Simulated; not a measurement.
# Phonon-limited resistivity of LuAu2 (I4/mmm)

Question: is the lattice of LuAu2 (I4/mmm) stable, and if so, what are its coupling constant and resistivity? The first relaxation steps of the session are not shown, so no cell shown is the starting entry, unless a step says so.

Program: an electronic-structure code. Level of theory: DFT PBEsol, scalar-relativistic, plane waves, PAW; PAW set soft_1. Results are calculated unless marked as measured.

## (1) The cell after earlier relaxation steps

It takes space group I4/mmm (No. 139, tetragonal). Conventional cell: a = 3.610 Å, b = 3.610 Å, c = 8.864 Å, α = 90.00°, β = 90.00°, γ = 90.00°. Nearest to Lu lie 10 Au at 2.94 to 2.97 Å. Nearest to Au lie 5 Au at 2.93 to 2.96 Å and 5 Lu at 2.94 to 2.97 Å. Farther neighbours are not listed.

## (2) Tight relaxation

Residual forces and stress shift phonon frequencies, so the cell is relaxed again, with tight thresholds and the mesh and smearing of this input. Earlier relaxation steps are not shown.

Input file input.yaml:

```yaml
crystal:
  lattice:
    - [-1.8048679571, 1.8048679571, 4.4320457299]
    - [1.8048679571, -1.8048679571, 4.4320457299]
    - [1.8048679571, 1.8048679571, -4.4320457299]
  atoms:
    - { symbol: Lu, position: [0.0, 0.0, 0.0] }
    - { symbol: Au, position: [0.6652296688, 0.6652296688, 0.0] }
    - { symbol: Au, position: [0.3347703312, 0.3347703312, 0.0] }
kpoints:
  mp_grid: { grid: [12, 12, 12] }
hamiltonian:
  xc: pbesol
  pseudopotentials: { kind: paw, paw: { folder: soft_1 }, xc_functional: pbe }
scf:
  occupations: { method: methfessel_paxton, width: 0.2 }
output:
  forces: true
  stress: true
  eigenvalues: true
relax:
  adjacent_minimum: "off"
  f_tol: 0.001
  max_steps: 60
  cell: { stress_tol: 0.01 }
```

The run is started by

```sh
$ dft run input.yaml --threads 4 --pin off --max-ram 12288MiB --backend cpu --events-out ev --progress --plain --runs-dir out
```

Numbers of over 12 decimals in the logs are rounded to 6 here.

Log:

```text
[the first part of the log is left out]
  E_paw        = -26479.029044  (= ΣΔE_a)
  E_vpaw       = -518.559333  (= ΣTr[D̂ρ^β])
  E_aug_tail   = 0.003117  (compensation charges beyond the density's cutoff)
  E_ewald      = -10341.478927
  E_core_change = 1.810939  (= ΣΔE_core)
  E_smearing   = 0.000203  (= −TS)
  E_closure    = 0.000000  (closes the sum)
  Σ components = -40632.403378   (vs F -40632.403378, Δ=0.00e0)
--- Forces (eV/Å), atoms counted from 1 ---
  atom   1  Lu    -0.00000000     0.00000000    -0.00000000
  atom   2  Au    -0.00000000    -0.00000000    -0.00008380
  atom   3  Au    -0.00000000    -0.00000000     0.00008380
  max |Σ_I F_I| component: 2.08e-17 eV/Å
--- Stress (GPa, compression-positive) ---
       -0.001860      -0.000000       0.000000
       -0.000000      -0.001860      -0.000000
       -0.000000       0.000000       0.000340
  P = ⅓ Tr σ = -0.0011 GPa (-0.011 kbar)
--- Band table (eV; the first three rows and the last of 163) ---
  k-point 0: bands = ["-86.9453", "-86.9385", "-38.2884", "-38.2361", "-38.2361", "-38.2074", "-38.1872", "-38.1872", "-36.7966", "-7.5133", "-7.4331", "-7.4331", "10.2421", "13.2746", "13.9763", "14.0273", "14.1422", "14.2536", "14.2536", "14.3669", "14.4220", "14.4693", "14.4693", "14.4783", "14.5654", "14.6737", "14.6737", "15.0354", "15.0354", "15.9546", "18.1895", "20.9052", "21.2392", "21.2850", "21.2850", "24.3568", "26.9944", "28.7474"]
  k-point 1: bands = ["-86.9451", "-86.9387", "-38.2880", "-38.2369", "-38.2360", "-38.2048", "-38.1911", "-38.1872", "-36.7955", "-7.5102", "-7.4464", "-7.4445", "10.4597", "13.3361", "13.8489", "14.0244", "14.1064", "14.2350", "14.2848", "14.3030", "14.4077", "14.4282", "14.4792", "14.5135", "14.5155", "14.7193", "14.7746", "14.9432", "15.1524", "15.8862", "18.3910", "20.3758", "20.9562", "21.1308", "22.6376", "24.1130", "26.9789", "27.6169"]
  k-point 2: bands = ["-86.9446", "-86.9391", "-38.2871", "-38.2392", "-38.2350", "-38.2016", "-38.1987", "-38.1870", "-36.7928", "-7.5026", "-7.4806", "-7.4755", "11.0516", "13.5126", "13.5285", "13.9069", "14.1750", "14.1993", "14.2782", "14.3792", "14.4015", "14.4118", "14.4489", "14.4738", "14.5533", "14.7832", "14.7876", "14.7920", "15.3599", "15.8927", "18.8182", "20.0078", "20.6708", "21.1566", "23.1781", "23.9644", "26.2340", "26.7624"]
  k-point 162: bands = ["-86.9437", "-86.9401", "-38.2604", "-38.2404", "-38.2404", "-38.2393", "-38.1829", "-38.1829", "-36.7920", "-7.5306", "-7.4309", "-7.4309", "12.2455", "12.8175", "12.9069", "13.0924", "13.8864", "13.8864", "13.9325", "14.3153", "14.4270", "14.4632", "14.4632", "14.6714", "14.6714", "14.7796", "15.2904", "15.3613", "15.3613", "15.4903", "16.3403", "20.8518", "23.2264", "23.4121", "23.4121", "23.8275", "23.8275", "24.4500"]
--- Relaxed structure (3 steps of the walk, 2 accepted, 1 SCFs on fresh bases) ---
  F+E_penalty+E_count = -40632.40337835 eV   max|allowed force component| = 8.380e-5 eV/Å   (the final SCF, on the basis selected at the relaxed cell)
  cell:  # Å, volume = 57.7491 Å³
    - [-1.804867, 1.804867, 4.431950]
    - [1.804867, -1.804867, 4.431950]
    - [1.804867, 1.804867, -4.431950]
  atoms:
    - { symbol: Lu, position: [0, 0, 0] }
    - { symbol: Au, position: [0.665200, 0.665200, 0] }
    - { symbol: Au, position: [0.334800, 0.334800, 0] }
```

The job ended after 20 s (4 threads of Arm Neoverse V2, shared host; peak memory 0.58 GiB; 77 s of CPU time).

Little changed from the start: no atom moved by 0.005 Å and no cell edge by 0.1 %.

This step gave:

```yaml
pressure: -0.001127 GPa
volume_per_atom: 19.25 Å³/atom
metallic_on_mesh: yes
gap_on_the_k_mesh: 0 eV
```

The largest force is now 8.4e-5 eV/Å and the largest stress component 0.0019 GPa, small enough for phonons.

## (3) Resistivity: q 3×3×3, k 9×9×9, scattering 12×12×12

Phonons, couplings and the Boltzmann equation in one run.

Input file input.yaml:

```yaml
crystal:
  lattice:
    - [-1.804867062, 1.804867062, 4.431949653]
    - [1.804867062, -1.804867062, 4.431949653]
    - [1.804867062, 1.804867062, -4.431949653]
  atoms:
    - { symbol: Lu, position: [0.0, 0.0, 0.0] }
    - { symbol: Au, position: [0.665200175, 0.665200175, 0.0] }
    - { symbol: Au, position: [0.334799825, 0.334799825, 0.0] }
kpoints:
  mp_grid: { grid: [9, 9, 9] }
hamiltonian:
  xc: pbesol
  pseudopotentials: { kind: paw, paw: { folder: soft_1 }, xc_functional: pbe }
scf:
  occupations: { method: methfessel_paxton, width: 0.2 }
output:
  eigenvalues: true
phonons:
  method: dfpt
  qmesh: [3, 3, 3]
  temperatures: { t_max: 1000, t_step: 50 }
  qpath:
    path:
      - [[0.0, 0.0, 0.0], [0.0, 0.0, 0.5], [0.25, 0.25, 0.25], [0.0, 0.5, 0.0], [0.0, 0.0, 0.0], [0.5, 0.5, -0.5], [0.2914611, 0.7085389, -0.2914611]]
      - [[-0.2914611, 0.2914611, 0.2914611], [0.0, 0.0, 0.0]]
      - [[0.0, 0.0, 0.5], [-0.0829222, 0.0829222, 0.5]]
      - [[0.5, 0.5, -0.0829222], [0.5, 0.5, -0.5]]
    npoints: 10
  electrical_resistivity:
    mesh: [12, 12, 12]
    temperatures: [20.0, 50.0, 77.0, 100.0, 150.0, 200.0, 300.0, 400.0, 600.0, 800.0]
```

Log:

```text
[...]
Crystal: 3 atoms, lattice volume = 57.749 Å³
Basis set: ecut = 420 eV, 1083 PW (Γ), exchange–correlation on 72×72×72 points (8 copies of the dense FFT grid, shifted against one another)
Bands: 38, of which v1, the nominal top of the filled ones, is band 32 counted from 1 (31 counted from 0)
Symmetry: 16 space group operations
k-points: 75 of 729
[...]
SCF iter   1: F=—  HF=-40652.447377 eV  |F-HF|=—  |Δ(HF+E_count)|=         —  Δρ=3.50e-1  dr2=1.51e2  ethr=3.10e-3  ⟨swp⟩=5.6  Hψ=12633  notcnv=0
[...]
SCF iter  16: F=-40632.404212 eV  HF=-40632.404212 eV  |F-HF|=1.46e-11  |Δ(HF+E_count)|=  7.28e-12  S|Δr|=    0.00e0  Δρ=4.57e-8  dr2=3.54e-13  ethr=1.00e-12  ⟨swp⟩=7.2  Hψ=15758  notcnv=0
SCF 1 converged in 16 iterations: F = -40632.404212 eV  dr2 = 3.54e-13
[...]
phonons: the bands overlap, so this run is a metal and interpolates without the dipole-dipole term. If the crystal is really an insulator or semiconductor, its LO-TO splitting is missing
NSCF: frozen V_eff on 75 k-points
WARN: eigensolver did not converge (k=0): 1 band(s) unlocked after 20 sweeps at ethr=1.93e-12 eV (storage-precision floor; scheduled 1.00e-12 eV) (lowest unlocked band 37, counted from 0; max residual 1.13e-4 eV among the unlocked bands, 1.13e-4 eV over every band; other slots of this pass that fall short are told together in one closing line; warning suppressed until the next SCF loop or pass starts)
WARN: eigensolver did not converge in 3 slots of this pass, the one above among them; of largest residual over every band (k=71): 1 band(s) unlocked (lowest unlocked band 37, counted from 0; max residual 1.25e-3 eV among the unlocked bands, 1.25e-3 eV over every band); of lowest unlocked band (k=0): band 37
[...]
DFPT response loops at q = (0, 0, 0) (fractional): preconditioner auto → Kerker (q_TF=auto, 2.768 Å⁻¹) (partly filled bands, converged f_vac=0.000); β = 1.00, the filter's whole step (`scf.mixing.beta` (0.50) is not read by the response loops under this deck's `scf.mixing.preconditioner`; to damp them name `kerker` or `kerker_dos`, under which they read `scf.mixing.beta`, and type it under 1.00, their step now; both keys bind the ground state too); Broyden in place of MSR1
[...]
SCF iter   1: F=—  HF=-40652.447377 eV  |F-HF|=—  |Δ(HF+E_count)|=         —  Δρ=3.50e-1  dr2=1.51e2  ethr=3.10e-3  ⟨swp⟩=5.6  Hψ=12633  notcnv=0
[...]
SCF iter  16: F=-40632.404212 eV  HF=-40632.404212 eV  |F-HF|=1.46e-11  |Δ(HF+E_count)|=  7.28e-12  S|Δr|=    0.00e0  Δρ=4.58e-8  dr2=3.56e-13  ethr=1.00e-12  ⟨swp⟩=4.0  Hψ=7147  notcnv=0
SCF 2 converged in 16 iterations: F = -40632.404212 eV  dr2 = 3.56e-13
[...]
SCF converged after 16 iterations
Stability not checked: this state was not tested for a lower state beside it, because cold or Methfessel-Paxton smearing, or corrected tetrahedra, fill the levels in a way that the test cannot read (fill_not_monotonic; see scf.lower_state_search)
Free energy (F): -40632.404212 eV
[...]
Internal energy: -40632.402411 eV  (E = F + TS)
E sigma→0 (E₀):  -40632.403762 eV
Entropy (-TS):   -0.001802 eV (-0.601 meV/atom)
Fermi energy:    19.222315 eV
[...]
--- Band table (eV; the first three rows and the last of 75) ---
  k-point 0: bands = [... 28 lower, 15.0356, 15.9582, 18.1881, 20.9039, 21.2390, 21.2839, 21.2839, 24.3541, ... 2 higher]
  k-point 1: bands = [... 28 lower, 15.2231, 15.8674, 18.5235, 20.2013, 21.0004, 21.0100, 23.1450, 23.8809, ... 2 higher]
  k-point 2: bands = [... 28 lower, 15.4703, 16.0015, 19.0220, 19.9767, 20.2116, 21.4175, 22.3753, 23.8029, ... 2 higher]
  k-point 74: bands = [... 28 lower, 15.5540, 15.5939, 16.3016, 20.8001, 22.4361, 22.9226, 23.1547, 23.4752, ... 2 higher]
--- Phonons (Γ-DFPT): 4 representative perturbations + reference (Σ response iterations 17) ---
  ASR residual: 1.023e-5 → 0.000e0 eV/Å²; symmetrization residual: 5.982e-8 eV/Å²
  ASR residual per site (eV/Å²): 1.02e-5 1.61e-6 1.61e-6
  Γ frequencies (cm⁻¹): 0.00 0.00 0.00 89.05 89.05 116.43 116.43 119.96 133.11
--- Phonons (arbitrary-q DFPT): 6 irreducible q on the 3×3×3 mesh ---
  q = [0.0000, 0.0000, 0.0000] (star 1, of the zone-centre solve; hermiticity 1.52e-8, symmetrization 5.54e-13): -0.00 0.00 0.00 89.05 89.05 116.43 116.43 119.96 133.11
  q = [0.0000, 0.0000, 0.3333] (star 4, 4 solved perturbations in 1260 linear systems a pass and spin channel, the states on 405 of 729 k-point pairs; hermiticity 3.84e-8, symmetrization 1.61e-12): 34.47 58.41 68.05 74.24 95.73 114.46 125.91 129.59 135.06
  q = [0.0000, 0.3333, 0.0000] (star 8, 6 solved perturbations on 405 of 729 k-point pairs; hermiticity 3.75e-8, symmetrization 1.64e-12): 52.84 63.16 75.56 79.37 84.39 97.68 106.59 133.41 145.38
[...]
sum rule: each row above includes the acoustic sum rule's correction from the zone centre's row sums; it moved no ω² by more than (0.13 cm⁻¹)²
  mesh force constants: q→R imaginary residual 0.00e0; ASR residual 1.023e-5 → 0.000e0 eV/Å²; symmetrization residual 1.776e-15 eV/Å²
  interpolated dispersion: 94 rows × 9 modes
  density of states and harmonic sums: on the 18×18×24 q-mesh, interpolated from the force constants of a 3×3×3 supercell (no non-analytic term)
  largest difference from the sums on the solved wave vectors: F 3.33e-2 eV, S 4.28e-5 and C_V 9.54e-6 eV/K
  zero-point energy: 0.051901 eV/cell   skipped modes (ω ≤ 0): 3   left out of the sums: 4.29e-5 of the cell's modes: C_V's classical limit lies that fraction below 3 k_B per atom; for a crystal, a wire or a layer, F and S can be off by more, and a phonons.interpolated_qmesh denser along its periods is the remedy for the sampling
--- Electrical resistivity: potentials and phonons of a 3×3×3 supercell ---
  scattering by harmonic phonons alone, with no dipole-dipole term; scattering by other electrons, impurities, surfaces and spin disorder is left out, and so is spin–orbit coupling
  the resistivity is that of a variational response, whose dependence on the energy is improved iteratively
  at the Fermi level of each mesh (of a tensor a third of its trace):
           mesh   spin    states/(eV spin)  plasma energy (eV)         λ      λ_tr    ħω_log (meV)
       12×12×12                     0.4998              5.1352    0.1754    0.1927           9.816
          6×6×6                     0.5903              4.9197    0.1920    0.2148          10.056
          3×3×3                     0.8964              4.8416    0.2930    0.3463          10.872
  resistivity on the deck's mesh, µΩ·cm:
     T (K)       trace/3  mesh converged            xx            yy            zz    lowest order   relaxation time
     20.00     6.2815e-2              no     5.9025e-2     5.9025e-2     7.0397e-2       9.4621e-2         6.6703e-2
     50.00     8.0362e-1              no     8.3012e-1     8.3012e-1     7.5062e-1       9.1245e-1         8.0989e-1
     77.00      1.6961e0              no      1.7501e0      1.7501e0      1.5882e0        1.8052e0          1.6910e0
    100.00      2.4358e0              no      2.5085e0      2.5085e0      2.2905e0        2.5461e0          2.4210e0
    150.00      3.9511e0              no      4.0616e0      4.0616e0      3.7299e0        4.0856e0          3.9177e0
    200.00      5.3939e0              no      5.5414e0      5.5414e0      5.0990e0        5.5674e0          5.3441e0
    300.00      8.1949e0              no      8.4115e0      8.4115e0      7.7618e0        8.4605e0          8.1153e0
    400.00      1.0961e1              no      1.1239e1      1.1239e1      1.0405e1        1.1326e1          1.0854e1
    600.00      1.6506e1              no      1.6888e1      1.6888e1      1.5743e1        1.7087e1          1.6354e1
    800.00      2.2124e1              no      2.2589e1      2.2589e1      2.1194e1        2.2939e1          2.1936e1
  mean free path at 20 K (of a tensor a third of its trace): 3093 nm by what each carries, 2483 by the Fermi surface alone
  Hall coefficient in a weak field at 20 K (a third of the trace): -7.251e-11 m³/C (as a tensor it moves by 33.6 % between the two finest meshes); by each state's relaxation time: -4.968e-11 m³/C; by a constant relaxation time: -1.838e-10 m³/C
[...]
the resistivity times a path that all electrons share, by the Fermi surface of the deck's mesh alone (a third of the trace): 1.549e-15 Ω·m²
  not converged in the mesh (λ; λ_tr; the resistivity at 20 K by 15.06 %; the resistivity at 50 K by 31.43 %; the resistivity at 77 K by 33.42 %; the resistivity at 100 K by 34.12 %; the resistivity at 150 K by 34.43 %; the resistivity at 200 K by 33.67 %; the resistivity at 300 K by 30.92 %; the resistivity at 400 K by 28.13 %; the resistivity at 600 K by 23.84 %; the resistivity at 800 K by 21.00 %): between neighb [...]
  vibrations of 27 cells: unjudged by the run; compare a larger repeat
  the changes of the potential over all sites missed a rigid shift's by 0.00 % (the site terms' by 0.04 %)
  at the force constants' own smearing the fine mesh and the k-points of their solves give squared frequencies that differ by 2.6 % of the larger at the most, at (0.3333, -0.3333, 0.3333)
```

Elapsed: 31 min, on 4 threads; peak memory 8.1 GiB; 2 h of CPU time.

This step gave:

```
zero point energy                                                              : 0.05190 eV/cell
share of imaginary modes in the plain interpolation between solved wavevectors : 0
highest frequency, solved or plainly interpolated                              : 150.1 cm⁻¹
Debye temperature (second moment)                                              : 182 K
resistivity at 300 K                                                           : 8.195 μΩ cm, mean of the axes
coupling constant λ                                                            : 0.1754
density of states at the Fermi level                                           : 0.4998 states/eV a spin and cell
log mean phonon energy ħω_log                                                  : 9.816 meV
transport coupling constant λ_tr                                               : 0.2052, 0.2052, 0.1677 (xx, yy, zz)
Drude plasma energy                                                            : 5.226, 5.226, 4.949 eV (xx, yy, zz)
resistivity times mean free path                                               : 15.48, 15.48, 15.51 × 10⁻¹⁶ Ω m² (xx, yy, zz)
second-moment phonon energy ħω₂                                                : 11.47 meV, from the broadened α²F curve
```

Solved on the 3×3×3 mesh alone; all other wavevectors are interpolated. The phonon branches at the labelled points (cm⁻¹):

```
     point  branch 1  branch 2  branch 3  branch 4  branch 5  branch 6  branch 7  branch 8  branch 9
         Γ         0         0         0        89        89       116       116       120       133
   halfway        30        49        71        79        94       105       126       130       134
         X        38        66        71        74        97       112       121       133       141
   halfway        41        59        75        81        94       103       126       134       140
         P        49        49        82        88        88        93       129       137       137
   halfway        56        60        79        80        90        93       124       132       143
         N        63        73        73        77        85       100       101       134       150
   halfway        42        51        70        81        83       102       110       132       140
         Γ         0         0         0        89        89       116       116       120       133
   halfway        34        34        66        83        83       108       118       118       136
         M        58        58        69        69        91       110       118       118       129
   halfway        61        63        64        67        90       110       114       130       131
         S        60        70        74        75        79       104       109       134       147
jump to S0        60        70        74        75        79       104       109       134       147
   halfway        45        56        70        80        83       103       108       134       142
         Γ         0         0         0        89        89       116       116       120       133
 jump to X        38        66        71        74        97       112       121       133       141
   halfway        41        66        71        74        95       111       122       133       140
         R        49        66        73        74        91       108       124       134       140
 jump to G        49        66        73        74        91       108       124       134       140
   halfway        63        66        67        72        87       101       128       130       130
         M        58        58        69        69        91       110       118       118       129
```

The phonon branches as a text plot (rows in cm⁻¹; labels by their first letter):

```
    147 |                ******               *****
    141 |       *****  **      **            *     *   ***
    134 |*************** ****************    ****************
    128 | ** ***    *****        **      ****        *   ********
    122 |* **   ****     *         **     *           ***    ****
    116 |**    **         *      ************       ***         *
    109 |**   *  ***           ****   *  *******   *** **     ***
    103 |  * *      *      **** *      **     ******     **  *
     97 |   ********       * ***                       *   **
     91 |****       *******       ***   *****        ** *    ****
     84 | *         *****  **** **   **      **    **    * **
     78 |  ****    **   *********      *       *****     ** *
     72 |    * *****      ***** *       *     **** *   *****
     66 |  *  ******     **** *       *  ****** * *    **********
     59 |      *    *   ***  * *         ******* * *     *   ****
     53 |     *        **     * *       *         *
     47 | *  *       **        * *                 **   *
     41 |   *    ****           *    * *               *
     34 |  *  ***                *    *             **
     28 |   **                   **                 *
     22 |***                      *  *               *
     16 | *                       ***                 *
      9 |*                         **                 *
      3 |
         Γ        X  P      N      Γ     M    S|S     ΓR|G      M
```

(Part 1 of 2 ends here.)

[Logs are printed without paths, hosts, clocks, repeated set-up lines and the standing remarks that a program may print on its own settings, such as how far it seeks lower states.]

[Hosts, paths, dates, database ids (printed as entryN), source tags and the programs' standing remarks are cut or masked in the printed files.]
